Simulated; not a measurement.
Computed results, one entry a study.

**Vibrations at V_B-H3 in BP (F-43m)**

The cell holds 66 atoms: 31 B, 32 P and 3 H. Its edges and angles: a = 9.073 Å, b = 9.073 Å, c = 9.073 Å, α = 90.0°, β = 90.0°, γ = 90.0°. It derives from BP (space group F-43m). Nearest the centre at fractional (0.500, 0.500, 0.500): H66 at 0.89 Å, H65 at 0.89 Å, H64 at 0.89 Å, P53 at 2.03 Å, P46 at 2.18 Å, P31 at 2.18 Å, P8 at 2.19 Å, B59 at 3.21 Å.

- method: plane-wave PAW DFT, r2SCAN; finite-displacement force constants among the atoms nearest to a defect, the others at rest
- program: unnamed code
- settings: cutoff 500 eV, 1×1×1 k-mesh, smearing width 0.01 eV, host energy dense -458.344 eV/atom, host miss at planned k 0.108204 eV/atom, planned k 1x1x1 Gamma-centred, sites displaced 7, cell from the host's, relaxed in a run of its own
- cost: 1 run, 3.5 min in all on 4 threads of Arm Neoverse V2, shared host (the runs of this entry)
- notes: One k-point samples the zone, so gaps and level spacings can miss the band edges. The program’s warnings: xc grid below advised for finite displacements. Limits: harmonic modes at zero temperature, the far atoms held, one cell of 66 atoms sampled at the zone centre, and r2SCAN’s own bond lengths, which move frequencies by a few per cent. The run warns that the grid of the exchange–correlation energy is coarse for finite displacements.
- atoms displaced: 7
- highest modes: 2552, 2409, 2406, 930 (2 modes) cm⁻¹
- highest mode lies on: 3 H atoms, share 0.98

The highest mode among the displaced atoms lies at 2552 cm⁻¹, with a share of 0.98 on 3 H atoms. More than 3 % above the host's highest zone-centre mode (807 cm⁻¹, from a linear-response run of the host's unit cell, which may be at another functional or a lower cutoff, so it is good to some per cent) lie 2552 cm⁻¹ (3 H atoms), 2409 cm⁻¹ (3 H atoms), 2406 cm⁻¹ (3 H atoms), 930 cm⁻¹ (2 modes, 3 H atoms). A mode above the host's spectrum can't spread into the crystal, and holding atoms can only lower the highest mode, so that one is local unless the host has higher modes off the zone centre.

[Hosts, paths, dates, database ids (printed as entryN), source tags and the programs' standing remarks are cut or masked in the printed files.]
